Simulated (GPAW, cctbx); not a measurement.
# How far are the atoms of RePd3 from free atoms?

Question: by how much does bonding change the X-ray structure factors of RePd3, how firmly does DFT give the change, and what does a routine refinement make of it?

The start was made by putting kin elements into a known structure type; the compound need not exist, or be stable, in this form. All numbers below are calculated.

## 1. Relax the structure

The density hangs on the geometry, so cell and atoms are relaxed first, with the symmetry held. The cutoff is set higher than for the density because stress converges slowly with plane waves.

Settings: GPAW 26.7.0, PBE, 570 eV, 6×6×4 k-points (along the axes of the calculation cell), Fermi–Dirac width 0.1 eV, BFGS to 0.03 eV/Å.

```text
cell
1.0
     2.209000000   -2.247500000    0.000000000
     2.209000000    2.247500000    0.000000000
     0.000000000    0.000000000    5.136000000
Re Pd
1 3
Direct
0.000000000 0.000000000 0.000000000
0.500000000 0.500000000 0.253700000
0.000000000 0.000000000 0.500000000
0.500000000 0.500000000 0.746300000
```

```console
$ OMP_NUM_THREADS=1 mpirun -n 4 gpaw python run.py > gpaw.log
```

```text
BFGS:    0      -20.732234        5.455854
BFGS:    1      -21.590166        3.532689
BFGS:    2      -22.310484        0.763445
BFGS:    3      -22.350738        0.187585
...
BFGS:    8      -22.355022        0.058988
BFGS:    9      -22.355234        0.045006
BFGS:   10      -22.355359        0.026120
cell  3.3198 3.3198 5.5179  90.00 90.00 89.92
volume 60.814 A^3, largest force 0.005 eV/A, largest stress 0.28 GPa
```

The cell moved far, while the k-mesh and basis were chosen for the start, so the final shape may be somewhat biased.

After 10 steps the volume has changed by +19.2 % and the energy by -1.623 eV; the largest stress left is 0.28 GPa. It took 2 min on 4 cores of Intel(R) Xeon(R) Platinum 8488C (Sapphire Rapids) (shared host), peak memory 0.98 GiB.

Relaxed structure: Cmmm (no. 65), a = 4.6917 Å, b = 4.6982 Å, c = 5.5179 Å, α = 90.00°, β = 90.00°, γ = 90.00°.

| atom | mult. | x | y | z |
| --- | --- | --- | --- | --- |
| Re1 | 2 | 0 | 0 | 0 |
| Pd1 | 4 | 1/2 | 0 | 0.2438 |
| Pd2 | 2 | 0 | 0 | 1/2 |

## 2. Density and charge transfer

X-rays see the whole electron density, so the PAW density is rebuilt with its core regions. Subtracting spherical free atoms from the same code cancels the cores and leaves the deformation density Δρ, the part due to bonding.

Settings: PBE, 450 eV, 7×7×4 k-points (along the axes of the calculation cell), Fermi–Dirac width 0.1 eV; primitive cell of 4 atoms.

```console
$ OMP_NUM_THREADS=1 mpirun -n 4 gpaw python run.py > gpaw.log
```

```text
|iter:   1|       0s |  -31.179667 | +0.34 |       |
|iter:   2|       1s |  -25.615223 | -1.06 | -0.78 |
|iter:   3|       2s |  -23.255996 | -1.20 | -0.99 |
...
|iter:  11|      10s |  -22.222467c| -6.09 | -4.66c|
|iter:  12|      11s |  -22.222466c| -6.81 | -4.95c|
|iter:  13|      12s |  -22.222467c| -7.46c| -5.37c|
```

```text
grid (36, 36, 54)  electrons 213.000  moved by bonding 1.587 e
deformation density beyond 0.5 A of the nuclei: max 0.072, min -0.450 e/A^3
atom        x       y       z   Voronoi charge  moment
Re1    0.0000  0.0000  0.0000     -0.183       0.00
Pd2    0.5000  0.5000  0.2438      0.084       0.00
Pd3    0.0000  0.0000  0.5000      0.016       0.00
Pd4    0.5000  0.5000  0.7562      0.084       0.00
mean inner potential of superposed free atoms 28.274 V
total magnetic moment 0.000 muB
```

Deformation density in a plane through the shortest contact of the Pd atom at the origin, in 0.01 e/Å³ (clipped at ±99); x from -1.6 to 4.3 Å, y from 2.4 down to -2.4 Å:

```text
  .   . -37  -3   6   1  -4   .   .  -4   1   6  -3 -37   .   .
  .   . -21  -1   6   1  -4   .   .  -4   1   6  -1 -21   .   .
-14 -13  -4   4   6   4  -1  -6  -6  -1   4   6   4  -4 -13 -14
  3   3   5   4   4   6   6   1   1   6   6   4   4   5   3   3
  6   6   1 -11 -16  -7   3   6   6   3  -7 -16 -11   1   6   6
  5   5  -8 -27   . -34 -11   4   4 -11 -34   . -27  -8   5   5
  5   5 -10   .   .   . -15   2   2 -15   .   .   . -10   5   5
  5   5  -8 -27   . -34 -11   4   4 -11 -34   . -27  -8   5   5
  6   6   1 -11 -16  -7   3   6   6   3  -7 -16 -11   1   6   6
  3   3   5   4   4   6   6   1   1   6   6   4   4   5   3   3
-14 -13  -4   4   6   4  -1  -6  -6  -1   4   6   4  -4 -13 -14
  .   . -21  -1   6   1  -4   .   .  -4   1   6  -1 -21   .   .
  .   . -37  -3   6   1  -4   .   .  -4   1   6  -3 -37   .   .
```

Atoms in or within 0.15 Å of the plane: Re (1.4, 2.4), Re (1.4, -2.4), Pd (0.0, 0.0), Pd (4.1, 2.4), Pd (-1.4, 2.4), Pd (4.1, -2.4), Pd (-1.4, -2.4), Pd (2.7, 0.0) Å. Dots mark points within about 0.45 Å of a nucleus; large values next to them are atomic features.

Re gains most (-0.18 e) and Pd loses most (+0.06 e), in averages over each element's sites, which isn't the order of electronegativity: valence and coordination count too, and Voronoi cells cut space at the midplane whatever the atoms' sizes. Along the shortest contact from the Pd atom at the map's origin, Pd–Pd at 2.69 Å, Δρ is +0.05 e/Å³ at the midpoint: little piles up between the atoms. At the midpoints of other shortest contacts it is +0.07 (Re–Pd, 2.70 Å) and +0.04 (Re–Re, 3.32 Å) e/Å³. Point values carry grid noise of about 0.01 e/Å³. The run needed 13 iterations, 19 s.

## 3. From the density to structure factors

The Fourier components of Δρ, added to those of the free atoms, give the static X-ray structure factors; the Mott–Bethe relation turns them into the Fourier components V of the potential that fast electrons feel.

```text
static structure factors of the conventional cell: F in electrons, V (Mott-Bethe) in volts
   h  k  l      d  |F| table  |F| free   |F| DFT   change   |V| free  |V| DFT  change %
   0  0  1  5.5179    62.442    62.568    62.979    0.410     2.954    2.483    -15.9
   1  1  0  3.3198    53.475    53.635    54.188    0.552     1.813    1.583    -12.7
   1  1  1  2.8447    46.732    46.844    47.215    0.371     1.224    1.111     -9.3
   0  0  2  2.7590    53.073    53.154    53.585    0.431     1.549    1.426     -8.0
   0  2  0  2.3491   343.699   343.300   341.280   -2.020    17.198   17.618      2.4
   2  0  0  2.3458   343.549   343.150   341.128   -2.022    17.181   17.601      2.4
   0  2  1  2.1614    56.902    56.793    57.017    0.224     1.470    1.431     -2.7
   2  0  1  2.1589    56.893    56.783    57.004    0.222     1.468    1.429     -2.7
   1  1  2  2.1219   331.786   331.438   329.743   -1.694    15.950   16.238      1.8
   0  0  3  1.8393    35.022    34.819    34.715   -0.105     0.229    0.242      5.8
   0  2  2  1.7886    50.561    50.343    50.541    0.198     0.990    0.966     -2.4
   2  0  2  1.7872    50.554    50.336    50.533    0.197     0.989    0.966     -2.4
   2  2  0  1.6599   301.273   301.048   300.350   -0.698    12.974   13.047      0.6
   1  1  3  1.6089    63.616    63.386    63.404    0.018     1.561    1.559     -0.1
```

The largest X-ray change is -2.02 e on 200, 0.6 % of |F|. For electrons V goes as (Z − F)/g², so a change of F counts against Z − F, which is small at low angle and wherever the atoms' terms cancel: |V| of 001 moves by -15.9 % (2.95 to 2.48 V) against +0.7 % in |F|. The last three rows still change by up to 0.70 e; the table stops while the angles are still low. The tabulated Hartree–Fock atoms differ from the free DFT atoms by up to 0.40 e, so the choice of reference atom matters too.

## 4. Which functional?

The same geometry is run with other functionals, to see whether the bonding signal is larger than the spread between approximations. Free atoms are LDA for LDA and PBE otherwise. Any other changed setting is in the row's label.

```
 run  ΔF 200 (e)  ΔF 020 (e)  ΔF 112 (e)  q(Re) (e)  moved (e)  time
 PBE      -2.022      -2.020      -1.694     -0.183      1.587  19 s
 LDA      -2.024      -2.021      -1.719     -0.174      1.574  21 s
RPBE      -1.980      -1.978      -1.649     -0.184      1.557  23 s
```

At the base's settings ΔF(200) spans -2.024 to -1.980 e, a spread of 2 % of the PBE value; over the three listed reflections the spread is at most 4 %, so sign and size hold across the functionals. Times are from shared hosts.

## 5. What a spherical-atom refinement makes of it

Routine crystallography fits spherical atoms. To see the bias, intensities are simulated from tabulated atoms plus the DFT change ΔF, so that bonding alone can misfit (3982 reflections of the full sphere, merged to the counts below, to 0.4 Å, 1.5 % proportional noise plus counting noise, assumed isotropic U as listed, Δρ smeared by the mean U) and refined with cctbx over different ranges.

| range | data | R1 | GooF | U Re1 (true 0.0055) | U Pd1 (true 0.0067) | U Pd2 (true 0.0067) | largest shift (Å) | Δρ max, min (e/Å³) |
| --- | --- | --- | --- | --- | --- | --- | --- | --- |
| all data | 593 | 0.0065 | 0.98 | 0.0055 | 0.0067 | 0.0067 | 0.0000 | 1.32, -0.92 |
| low resolution, d > 0.84 | 74 | 0.0059 | 1.12 | 0.0054 | 0.0066 | 0.0066 | 0.0001 | 0.47, -0.49 |
| high order, d < 0.75 | 487 | 0.0070 | 0.95 | 0.0055 | 0.0067 | 0.0067 | 0.0001 | 0.91, -0.74 |
| occupancies free, d > 0.7 | 125 | 0.0056 | 1.07 | 0.0054 | 0.0065 | 0.0065 | 0.0002 | 0.58, -0.55 |

With all data GooF is 0.98, so at this noise the bonding hardly shows; the top residual peak lies 1.41 Å from Pd and 1.41 Å from Pd, between them. No U is off by more than 3 s.u. at low resolution. With Re1 held at 1 and the scale free, the other occupancies refine to Pd1 0.996(0.002) and Pd2 0.997(0.002), within three s.u. of full.

## 6. Answer

Bonding moves 1.59 e in the primitive cell of RePd3 and changes the structure factors of the conventional cell in the table above by at most 2.02 e (200, 0.6 %), and among reflections above 2 % of the strongest by up to 1.0 % (110). The shortest bond, Pd–Pd, has Δρ = +0.05 e/Å³ at its midpoint. At the base's settings ΔF(200) spans -2.024 to -1.980 e, a spread of 2 % of the PBE value; over the three listed reflections the spread is at most 4 %, so sign and size hold across the functionals. With all data GooF is 0.98, so at this noise the bonding hardly shows. Limits: static density, frozen cores, no spin–orbit coupling.

[Outputs are excerpts: Python notices, other lines and further rows are left out; steps that failed or that the build refused (PBEsol, TPSS) are not shown.]

[Logs are printed without paths, hosts, clocks, repeated set-up lines and the standing remarks that a program may print on its own settings, such as how far it seeks lower states.]
